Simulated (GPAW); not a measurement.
Entries from a set of simulations; values are calculated unless marked as measured.

```json
{"subject": "1T-HgI2 monolayer: work function by functional and basis", "lattice_ang": [[4.3884, -0.0, 0.0], [-2.1942, 3.8005, 0.0], [0.0, 0.0, 21.4798]], "atoms": [["I", 0.6667, 0.3333, 0.419], ["Hg", 0.0, 0.0, 0.5], ["I", 0.3333, 0.6667, 0.581]], "method": "GPAW, PAW setups; slab in vacuum (and 2 further levels or steps)", "program": "GPAW 26.7.0", "settings_of_one_run": "mode pw, cutoff 400 eV, PBE, k mesh (9, 9), fermi-dirac smearing, smearing width 0.05 eV, nbands 160, dipole on, probe 6.8 Å, vac 9 Å", "cost": "10 runs, 11 min in all on 1 thread of AMD EPYC 9R14 (Zen 4), shared host (the runs of this entry)", "notes": "Work functions of a gapped slab move with the place of the Fermi level in the gap; over the runs without a planted fault the highest filled level on the mesh lies 6.00 (lcao) to 6.55 eV (vdW-DF2) under the upper vacuum level. The layer’s cell and atoms come from the relaxation; spin-orbit coupling and temperature are left out.", "results": {"work_function_both_faces_fermi_level_placed_in_the_gap_by_the_smearing": "5.46 eV", "ionisation_energy_from_the_upper_face_highest_filled_level_on_the_mesh": "6.24 eV", "electron_affinity_from_the_upper_face_lowest_empty_kohn_sham_level_on_the_mesh": "4.68 eV", "dipole_along_the_normal": "5.7e-4 e Å, near the numerical noise"}}
```

[Logs are printed without paths, hosts, clocks, repeated set-up lines and the standing remarks that a program may print on its own settings, such as how far it seeks lower states.]

[Hosts, paths, dates, database ids (printed as entryN), source tags and the programs' standing remarks are cut or masked in the printed files.]
